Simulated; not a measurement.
# Calculated records

## h-BN/Zr2CO2 MXene heterobilayer (59 atoms): geometry optimisation

The cell holds 59 atoms: 12 B, 12 N, 7 C, 14 Zr and 14 O. Its edges and angles: a = 8.716 Å, b = 8.716 Å, c = 21.680 Å, α = 90.0°, β = 90.0°, γ = 120.0°. It derives from BN and Zr2CO2. 12 cells of h-BN (a = 2.504 A, strained +0.48 %) and 7 cells of Zr2CO2 MXene (a = 3.31 A, -0.48 %) on one hexagonal cell, twist 10.89 deg; facing atoms 3.08 A apart; 14 A of vacuum; displaced by a Gaussian of 0.01 A; then relaxed. Regions: layer 1, 24 atoms (12 B and 12 N); layer 2, 35 atoms (7 C, 14 Zr and 14 O). Vacuum lies along c.

- method: Kohn-Sham DFT, PBE+D3(BJ), PAW (set soft_2), plane waves
- program: unnamed code
- settings of one run: cutoff 420 eV, 2×2×1 k-mesh, Fermi-Dirac occupations, smearing width 0.05 eV, threads 4, repeats 1×1×1
- cost: 3 runs, 9 min in all on 4 threads of Arm Neoverse N1, shared host (the runs of this entry)
- notes: The program’s warnings: xc potential rough in thin density. The potential stands 5.35 eV above the highest filled level over the upper face and 5.32 eV under the lower one, a reading of the ionisation potential at this level on the run’s k-points, but a rough one: there is no dipole correction, and the values are taken inside the vacuum, not at the faces.
- energy change in the relaxation: -6.083 meV/atom
- r.m.s. displacement: 0.035 Å
- largest displacement: 0.099 Å
- free energy per atom: -1268.4252 eV/atom
- r.m.s. force component: 0.00331 eV/Å
- spacing of highest filled and lowest empty level: 0.9561 eV
- potential in mid-vacuum, over the Fermi level: 4.869 eV
- wall time of the 3 DFT runs: 9 min

Relaxation lowers the energy by 6.08 meV/atom and moves atoms by 0.035 Å r.m.s.; the r.m.s. force component goes from 0.43 to 0.0033 eV/Å, and the gap from 0.999 to 0.956 eV. By the final cutoffs no bond was broken or made. First to last step the energy falls by 0.359 eV; the largest move, 0.10 Å, is that of N2.

[Hosts, paths, dates, database ids (printed as entryN), source tags and the programs' standing remarks are cut or masked in the printed files.]
